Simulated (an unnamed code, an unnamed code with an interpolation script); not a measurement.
# Sb2Os (Pnnm): quasiparticle bands by Wannier interpolation

G0W0 gives levels on a mesh alone; what do the bands of Sb2Os (Pnnm) look like between the points?

Program: the unnamed code. Level of theory: LDA, Wannier functions and G0W0, plane waves, PAW. Results are calculated unless marked as measured.

Most raw output is cut from this account.

**1. Starting point**

It takes space group Pnnm (No. 58, orthorhombic). The conventional cell has a = 5.938 Å, b = 6.696 Å, c = 3.204 Å, α = 90.00°, β = 90.00°, γ = 90.00°. Nearest to Sb lie 3 Os at 2.63 to 2.66 Å and 1 Sb at 2.86 Å. Nearest to Os lie 6 Sb at 2.63 to 2.66 Å. Farther neighbours are not listed.

The cell and positions come from the Crystallography Open Database and are kept as given unless a step says otherwise. Spin-orbit coupling is left out unless a step names it.

**2. LDA bands**

The cheap functional maps the bands first; the places of the edges decide which points the dearer methods must see.

This step: DFT, LDA, plane waves, PAW; PAW set soft_1.

File input.yaml:

```yaml
crystal:
  lattice:
    - [5.9381, 0.0, 0.0]
    - [0.0, 6.6961, 0.0]
    - [0.0, 0.0, 3.2044]
  atoms:
    - { symbol: Sb, position: [0.18045, 0.35889, 0.0] }
    - { symbol: Sb, position: [0.81955, 0.64111, 0.0] }
    - { symbol: Sb, position: [0.68045, 0.14111, 0.5] }
    - { symbol: Sb, position: [0.31955, 0.85889, 0.5] }
    - { symbol: Os, position: [0.0, 0.0, 0.0] }
    - { symbol: Os, position: [0.5, 0.5, 0.5] }
kpoints:
  mp_grid: { grid: [4, 4, 6] }
  band_path:
    path:
      - [[0.0, 0.0, 0.0], [0.5, 0.0, 0.0], [0.5, 0.5, 0.0], [0.0, 0.5, 0.0], [0.0, 0.0, 0.0], [0.0, 0.0, 0.5], [0.5, 0.0, 0.5], [0.5, 0.5, 0.5], [0.0, 0.5, 0.5], [0.0, 0.0, 0.5]]
      - [[0.5, 0.0, 0.0], [0.5, 0.0, 0.5]]
      - [[0.0, 0.5, 0.0], [0.0, 0.5, 0.5]]
      - [[0.5, 0.5, 0.0], [0.5, 0.5, 0.5]]
    npoints: 10
hamiltonian:
  xc: lda
  pseudopotentials: { kind: paw, paw: { folder: soft_1 }, xc_functional: pbe }
scf:
  occupations: { method: fermi_dirac, width: 0.02 }
  n_extra_bands: 67
output:
  eigenvalues: true
  fatbands: true
  write_density: true
  write_potential: true
  elf: true
  volumetric_format: npy
```

Command:

```console
dft run input.yaml --threads 8 --pin off --max-ram 18432MiB --backend cpu --events-out ev --progress --plain --runs-dir out
```

Run time: 5.4 s. Hardware: 8 threads of AMD EPYC 9B45 (Zen 5), shared host; peak memory 1.5 GiB; 41 s of CPU time.

This step gave:

| Item | Value |
| --- | --- |
| filled bands | 46 |
| gap | 0.3240 eV |
| valence top at | R |
| conduction bottom at | k = (0.000, 0.000, 0.250) |
| least direct gap | 0.9184 eV |

The gap is indirect, with the least direct gap 0.59 eV higher.

The electronic bands at the labelled points (eV, zero at the top of the highest nominally filled band):

| point | band 43 | band 44 | band 45 | band 46 | band 47 | band 48 | band 49 | band 50 |
| --- | --- | --- | --- | --- | --- | --- | --- | --- |
| Γ | -1.14 | -0.45 | -0.44 | -0.41 | 2.15 | 2.44 | 3.41 | 3.91 |
| halfway | -0.70 | -0.63 | -0.52 | -0.46 | 2.49 | 2.74 | 2.92 | 3.80 |
| X | -0.79 | -0.79 | -0.54 | -0.54 | 2.99 | 2.99 | 4.18 | 4.18 |
| halfway | -1.16 | -1.16 | -0.48 | -0.48 | 2.38 | 2.38 | 4.22 | 4.22 |
| S | -0.95 | -0.95 | -0.42 | -0.42 | 1.65 | 1.65 | 4.26 | 4.26 |
| halfway | -0.97 | -0.97 | -0.50 | -0.50 | 2.08 | 2.08 | 3.75 | 3.75 |
| Y | -0.59 | -0.59 | -0.41 | -0.41 | 2.52 | 2.52 | 3.05 | 3.05 |
| halfway | -0.79 | -0.51 | -0.51 | -0.46 | 2.32 | 2.46 | 2.55 | 3.75 |
| Γ | -1.14 | -0.45 | -0.44 | -0.41 | 2.15 | 2.44 | 3.41 | 3.91 |
| halfway | -1.35 | -1.04 | -1.03 | -0.75 | 0.32 | 1.16 | 2.37 | 2.70 |
| Z | -1.36 | -1.36 | -0.60 | -0.60 | 1.05 | 1.05 | 2.02 | 2.02 |
| halfway | -1.71 | -1.71 | -0.59 | -0.59 | 1.22 | 1.22 | 2.31 | 2.31 |
| U | -1.65 | -1.65 | -0.83 | -0.83 | 1.39 | 1.39 | 2.50 | 2.50 |
| halfway | -1.51 | -1.51 | -0.35 | -0.35 | 1.30 | 1.30 | 2.46 | 2.46 |
| R | -1.56 | -1.56 | 0.00 | 0.00 | 1.09 | 1.09 | 2.39 | 2.39 |
| halfway | -1.53 | -1.53 | -0.49 | -0.49 | 1.08 | 1.08 | 2.26 | 2.26 |
| T | -1.69 | -1.69 | -0.40 | -0.40 | 1.05 | 1.05 | 1.41 | 1.41 |
| halfway | -1.50 | -1.50 | -0.87 | -0.87 | 1.08 | 1.08 | 1.83 | 1.83 |
| Z | -1.36 | -1.36 | -0.60 | -0.60 | 1.05 | 1.05 | 2.02 | 2.02 |
| jump to X | -0.79 | -0.79 | -0.54 | -0.54 | 2.99 | 2.99 | 4.18 | 4.18 |
| halfway | -1.51 | -1.51 | -0.58 | -0.58 | 1.74 | 1.74 | 2.35 | 2.35 |
| U | -1.65 | -1.65 | -0.83 | -0.83 | 1.39 | 1.39 | 2.50 | 2.50 |
| jump to Y | -0.59 | -0.59 | -0.41 | -0.41 | 2.52 | 2.52 | 3.05 | 3.05 |
| halfway | -1.61 | -1.61 | -0.18 | -0.18 | 1.05 | 1.05 | 2.79 | 2.79 |
| T | -1.69 | -1.69 | -0.40 | -0.40 | 1.05 | 1.05 | 1.41 | 1.41 |
| jump to S | -0.95 | -0.95 | -0.42 | -0.42 | 1.65 | 1.65 | 4.26 | 4.26 |

Electrostatic potential energy in the ab plane at fractional z = 0.000, with atoms of Sb and Os within 0.2 Å of it. With pseudopotentials it is smooth inside the atoms' cores, unlike the true potential.

Ten even steps from '_' (-42 eV) to '@' (19 eV), each cell a mean:
```
____++%%@@@@@@@@@@@@@@@@@@##::__
..--##@@@@@@@@@@@@@@@@@@@@%%**::
##%%@@@@@@@@@@@@@@@@@@@@@@@@%%##
@@@@@@@@@@@@@@@@@@@@@@%%##**##%%
@@@@@@@@@@@@@@@@@@@@%%++----==**
%%@@@@@@@@@@@@@@@@@@##--::::::==
%%@@@@@@@@@@@@@@@@@@##--::::::==
%%@@@@@@@@@@@@@@@@@@%%==--::--++
%%%%####%%@@@@@@@@@@@@##++==**%%
%%++----==##@@@@@@@@@@@@%%%%%%@@
**--::::--++%%@@@@@@@@@@@@@@@@@@
**--::::::++%%@@@@@@@@@@@@@@@@@@
##==--::--**@@@@@@@@@@@@@@@@@@@@
%%**++==**%%@@@@@@@@@@@@@@@@@@@@
%%%%%%%%@@@@@@@@@@@@@@@@@@@@@@%%
==**%%@@@@@@@@@@@@@@@@@@@@@@##++
__..**@@@@@@@@@@@@@@@@@@@@%%--__
____==%%@@@@@@@@@@@@@@@@@@##..__
```
Columns run along a (5.9 Å; values clipped at the 3rd and 97th percentile), rows up along b (6.7 Å). Atoms in or near the plane, at fractional coordinates: Sb at (0.18, 0.36), Sb at (0.82, 0.64), Os at (0.00, 0.00).

ELF in the ab plane at fractional z = 0.000, with atoms of Sb and Os within 0.2 Å of it. It is the smooth field of the valence electrons, not physical close to the nuclei.

Values, 18 rows by 16 columns, each cell a mean:
```
0.54 0.55 0.35 0.30 0.40 0.36 0.22 0.11 0.07 0.08 0.15 0.27 0.32 0.34 0.52 0.55
0.54 0.46 0.29 0.36 0.46 0.39 0.25 0.13 0.06 0.05 0.11 0.25 0.36 0.33 0.32 0.40
0.33 0.33 0.32 0.40 0.42 0.34 0.22 0.12 0.06 0.05 0.15 0.36 0.50 0.50 0.38 0.29
0.40 0.32 0.30 0.30 0.28 0.23 0.16 0.10 0.07 0.11 0.27 0.42 0.46 0.47 0.50 0.48
0.47 0.30 0.17 0.14 0.13 0.13 0.11 0.10 0.12 0.23 0.35 0.37 0.27 0.21 0.31 0.46
0.44 0.27 0.09 0.06 0.07 0.09 0.11 0.14 0.21 0.34 0.38 0.27 0.09 0.05 0.11 0.35
0.46 0.35 0.15 0.09 0.10 0.14 0.17 0.22 0.29 0.41 0.40 0.24 0.06 0.06 0.09 0.32
0.59 0.53 0.36 0.28 0.27 0.28 0.28 0.31 0.35 0.44 0.45 0.32 0.16 0.11 0.20 0.41
0.70 0.56 0.41 0.37 0.39 0.43 0.40 0.38 0.40 0.42 0.46 0.41 0.35 0.33 0.40 0.58
0.59 0.39 0.25 0.22 0.31 0.43 0.47 0.40 0.36 0.34 0.35 0.36 0.35 0.38 0.49 0.65
0.45 0.23 0.07 0.06 0.15 0.35 0.45 0.38 0.29 0.24 0.21 0.18 0.16 0.18 0.31 0.51
0.41 0.19 0.05 0.05 0.12 0.33 0.40 0.32 0.20 0.15 0.12 0.08 0.06 0.06 0.17 0.40
0.46 0.31 0.13 0.11 0.24 0.36 0.35 0.22 0.13 0.11 0.10 0.09 0.09 0.09 0.17 0.39
0.50 0.48 0.39 0.36 0.40 0.38 0.25 0.11 0.09 0.11 0.15 0.19 0.22 0.23 0.27 0.38
0.34 0.42 0.51 0.53 0.47 0.32 0.12 0.06 0.08 0.15 0.24 0.33 0.38 0.35 0.32 0.32
0.38 0.28 0.34 0.43 0.38 0.20 0.07 0.04 0.08 0.18 0.31 0.43 0.44 0.34 0.32 0.44
0.54 0.48 0.37 0.32 0.31 0.19 0.08 0.06 0.09 0.17 0.31 0.43 0.40 0.28 0.40 0.59
0.45 0.59 0.45 0.31 0.33 0.27 0.15 0.08 0.08 0.13 0.25 0.35 0.34 0.32 0.52 0.54
```
Columns run along a (5.9 Å), rows up along b (6.7 Å). Atoms in or near the plane, at fractional coordinates: Sb at (0.18, 0.36), Sb at (0.82, 0.64), Os at (0.00, 0.00).

**3. Wannier functions (Os:5d Sb:5p) on 8×8×12**

Localised functions give a small Hamiltonian that interpolates between mesh points at no cost.

This step: maximally localised Wannier functions, LDA, plane waves, PAW; PAW set soft_1.

input.yaml, the sections that differ from step 2:

```yaml
kpoints:
  mp_grid: { grid: [4, 4, 6] }
scf:
  occupations: { method: fixed }
  n_extra_bands: 67
output:
  wannier:
    kmesh: [8, 8, 12]
    projections: [{ species: Os, l: d, shell: 5 }, { species: Sb, l: p, shell: 5 }]
    minimise: true
    write_hr: true
    seedname: w
    conv_tol: 1.0e-06
    max_iter: 20000
    stability_check: false
    disentanglement:
      window: [8.27, 23.01]
      frozen_window: [8.27, 18.25]
      conv_tol: 1.0e-08
# crystal, hamiltonian: as in step 2
```

Elapsed: 41 s, on 8 threads; peak memory 4.5 GiB.

This step gave:

* gauge-invariant spread: 67.72 Å²
* diagonal spread: 0.1261 Å²
* off-diagonal spread: 6.352 Å²
* total spread: 74.20 Å²
* least projectability: 0.3307
* localisation steps: 1700
* disentanglement steps: 151
* r.m.s. interpolation error: 0.001978 eV
* r.m.s. error near the gap: 0.002579 eV

Near the gap the model misses directly solved bands by 2.6 meV r.m.s. and by 58 meV at most in the window tested. This tests the starting bands, not the corrections carried with them.

Wannier functions, by row:

| function | x (Å) | y (Å) | z (Å) | spread (Å²) | nearest atom | distance (Å) |
| --- | --- | --- | --- | --- | --- | --- |
| 1 | 0 | 0 | 0 | 1.704 | Os5 | 0 |
| 2 | 0 | 0 | 0 | 2.887 | Os5 | 0 |
| 3 | 0 | 0 | 0 | 1.802 | Os5 | 0 |
| 4 | 0 | 0 | 0 | 2.205 | Os5 | 0 |
| 5 | 0 | 0 | 0 | 2.456 | Os5 | 0 |
| 6 | 2.969 | 3.348 | 1.602 | 1.704 | Os6 | 0 |
| 7 | 2.969 | 3.348 | 1.602 | 2.887 | Os6 | 0 |
| 8 | 2.969 | 3.348 | 1.602 | 1.802 | Os6 | 0 |
| 9 | 2.969 | 3.348 | 1.602 | 2.205 | Os6 | 0 |
| 10 | 2.969 | 3.348 | 1.602 | 2.456 | Os6 | 0 |
| 11 | 1.06 | 2.439 | 0 | 3.852 | Sb1 | 0.037 |
| 12 | 1.137 | 2.451 | 0 | 4.481 | Sb1 | 0.082 |
| 13 | 1.04 | 2.177 | 0 | 4.689 | Sb1 | 0.229 |
| 14 | 4.878 | 4.257 | 0 | 3.852 | Sb2 | 0.037 |
| 15 | 4.801 | 4.245 | 0 | 4.481 | Sb2 | 0.082 |
| 16 | 4.899 | 4.519 | 0 | 4.689 | Sb2 | 0.229 |
| 17 | 4.029 | 0.909 | 1.602 | 3.852 | Sb3 | 0.037 |
| 18 | 4.107 | 0.897 | 1.602 | 4.481 | Sb3 | 0.082 |
| 19 | 4.009 | 1.171 | 1.602 | 4.689 | Sb3 | 0.229 |
| 20 | 1.909 | 5.787 | 1.602 | 3.852 | Sb4 | 0.037 |
| 21 | 1.832 | 5.799 | 1.602 | 4.481 | Sb4 | 0.082 |
| 22 | 1.929 | 5.525 | 1.602 | 4.689 | Sb4 | 0.229 |

Frozen up to 3.32 eV; above it the model need not follow the bands. Electronic bands along the path, in eV, zero at the valence-band top:

| point | band 43 | band 44 | band 45 | band 46 | band 47 | band 48 | band 49 | band 50 |
| --- | --- | --- | --- | --- | --- | --- | --- | --- |
| Γ | -1.14 | -0.45 | -0.44 | -0.41 | 2.15 | 2.44 | 3.42 | 3.91 |
| halfway | -0.70 | -0.63 | -0.52 | -0.46 | 2.49 | 2.74 | 2.92 | 3.81 |
| X | -0.79 | -0.79 | -0.54 | -0.54 | 2.99 | 2.99 | 4.18 | 4.18 |
| halfway | -1.16 | -1.16 | -0.48 | -0.48 | 2.38 | 2.38 | 4.22 | 4.22 |
| S | -0.95 | -0.95 | -0.42 | -0.42 | 1.65 | 1.65 | 4.26 | 4.26 |
| halfway | -0.97 | -0.97 | -0.50 | -0.50 | 2.08 | 2.08 | 3.75 | 3.75 |
| Y | -0.59 | -0.59 | -0.41 | -0.41 | 2.52 | 2.52 | 3.05 | 3.05 |
| halfway | -0.79 | -0.51 | -0.51 | -0.46 | 2.32 | 2.46 | 2.55 | 3.75 |
| Γ | -1.14 | -0.45 | -0.44 | -0.41 | 2.15 | 2.44 | 3.42 | 3.91 |
| halfway | -1.35 | -1.04 | -1.03 | -0.75 | 0.32 | 1.16 | 2.37 | 2.70 |
| Z | -1.36 | -1.36 | -0.60 | -0.60 | 1.05 | 1.05 | 2.02 | 2.02 |
| halfway | -1.71 | -1.71 | -0.59 | -0.59 | 1.22 | 1.22 | 2.31 | 2.31 |
| U | -1.65 | -1.65 | -0.83 | -0.83 | 1.39 | 1.39 | 2.50 | 2.50 |
| halfway | -1.51 | -1.51 | -0.35 | -0.35 | 1.30 | 1.30 | 2.46 | 2.46 |
| R | -1.56 | -1.56 | 0.00 | 0.00 | 1.09 | 1.09 | 2.39 | 2.39 |
| halfway | -1.53 | -1.53 | -0.49 | -0.49 | 1.08 | 1.08 | 2.26 | 2.26 |
| T | -1.69 | -1.69 | -0.40 | -0.40 | 1.05 | 1.05 | 1.41 | 1.41 |
| halfway | -1.50 | -1.50 | -0.87 | -0.87 | 1.08 | 1.08 | 1.83 | 1.83 |
| Z | -1.36 | -1.36 | -0.60 | -0.60 | 1.05 | 1.05 | 2.02 | 2.02 |
| jump to X | -0.79 | -0.79 | -0.54 | -0.54 | 2.99 | 2.99 | 4.18 | 4.18 |
| halfway | -1.51 | -1.51 | -0.58 | -0.58 | 1.74 | 1.74 | 2.35 | 2.35 |
| U | -1.65 | -1.65 | -0.83 | -0.83 | 1.39 | 1.39 | 2.50 | 2.50 |
| jump to Y | -0.59 | -0.59 | -0.41 | -0.41 | 2.52 | 2.52 | 3.05 | 3.05 |
| halfway | -1.61 | -1.61 | -0.18 | -0.18 | 1.05 | 1.05 | 2.79 | 2.79 |
| T | -1.69 | -1.69 | -0.40 | -0.40 | 1.05 | 1.05 | 1.41 | 1.41 |
| jump to S | -0.95 | -0.95 | -0.42 | -0.42 | 1.65 | 1.65 | 4.26 | 4.26 |

The same for Kohn-Sham, solved directly:

| point | band 43 | band 44 | band 45 | band 46 | band 47 | band 48 | band 49 | band 50 |
| --- | --- | --- | --- | --- | --- | --- | --- | --- |
| Γ | -1.14 | -0.45 | -0.44 | -0.41 | 2.15 | 2.44 | 3.41 | 3.91 |
| X | -0.79 | -0.79 | -0.54 | -0.54 | 2.99 | 2.99 | 4.18 | 4.18 |
| S | -0.95 | -0.95 | -0.42 | -0.42 | 1.65 | 1.65 | 4.26 | 4.26 |
| Y | -0.59 | -0.59 | -0.41 | -0.41 | 2.52 | 2.52 | 3.05 | 3.05 |
| Γ | -1.14 | -0.45 | -0.44 | -0.41 | 2.15 | 2.44 | 3.41 | 3.91 |
| Z | -1.36 | -1.36 | -0.60 | -0.60 | 1.05 | 1.05 | 2.02 | 2.02 |
| U | -1.65 | -1.65 | -0.83 | -0.83 | 1.39 | 1.39 | 2.50 | 2.50 |
| R | -1.56 | -1.56 | 0.00 | 0.00 | 1.09 | 1.09 | 2.39 | 2.39 |
| T | -1.69 | -1.69 | -0.40 | -0.40 | 1.05 | 1.05 | 1.41 | 1.41 |
| Z | -1.36 | -1.36 | -0.60 | -0.60 | 1.05 | 1.05 | 2.02 | 2.02 |
| X | -0.79 | -0.79 | -0.54 | -0.54 | 2.99 | 2.99 | 4.18 | 4.18 |
| U | -1.65 | -1.65 | -0.83 | -0.83 | 1.39 | 1.39 | 2.50 | 2.50 |
| Y | -0.59 | -0.59 | -0.41 | -0.41 | 2.52 | 2.52 | 3.05 | 3.05 |
| T | -1.69 | -1.69 | -0.40 | -0.40 | 1.05 | 1.05 | 1.41 | 1.41 |

**4. G0W0 at every point of the mesh: 4×4×6 mesh, 531 empty bands, screening to 150 eV, PAW set soft_1 files**

G0W0 replaces the xc potential by the self-energy, built once from these orbitals. Only a window of levels is corrected, while the sums run over the empty bands that the input names.

This step: G0W0 on LDA, plane waves, PAW; PAW set soft_1.

input.yaml, the sections that differ from step 3:

```yaml
scf:
  occupations: { method: fixed }
gw:
  n_empty_bands: 531
  ecut_chi: 150.0
  qp_bands: [v14, c6]
  screening: { model: contour_deformation }
# crystal, kpoints, hamiltonian: as in step 3
# output: removed
```

It took 20 min on 8 threads; peak memory 4.7 GiB; 2.5 h of CPU time.

Numbers from this step:

```
bands summed                                 : 577
RPA ε∞ on this mesh (eigenvalues)            : 17.71, 21.15, 27.59
plane waves in the screening matrix          : 525
q-points in the mesh                         : 96
G0W0 gap on the mesh                         : 0.9342 eV
k of the valence top                         : 0, -0.5, 0.1667
k of the conduction bottom                   : 0, 0, 0.3333
starting gap on the mesh                     : 0.4449 eV
Z at the valence top                         : 0.7506
Z at the conduction bottom                   : 0.7354
least direct G0W0 gap on the computed points : 1.244 eV
```

The gap on the mesh goes from 0.44 eV to 0.93 eV, a correction of +0.49 eV, though a band edge has moved to another state. The start differs from the 0.32 eV found before because this mesh misses an edge.

[end of part 1 of 2]

[Paths, hosts, dates, memory and timing lines, banners, echoed tables and standing remarks are left out of the program output.]

[Logs are printed without paths, hosts, clocks, repeated set-up lines and the standing remarks that a program may print on its own settings, such as how far it seeks lower states.]

[Runs of the session that timed out or met a known fault of the program may be left out.]

[Hosts, paths, dates, database ids (printed as entryN), source tags and the programs' standing remarks are cut or masked in the printed files.]
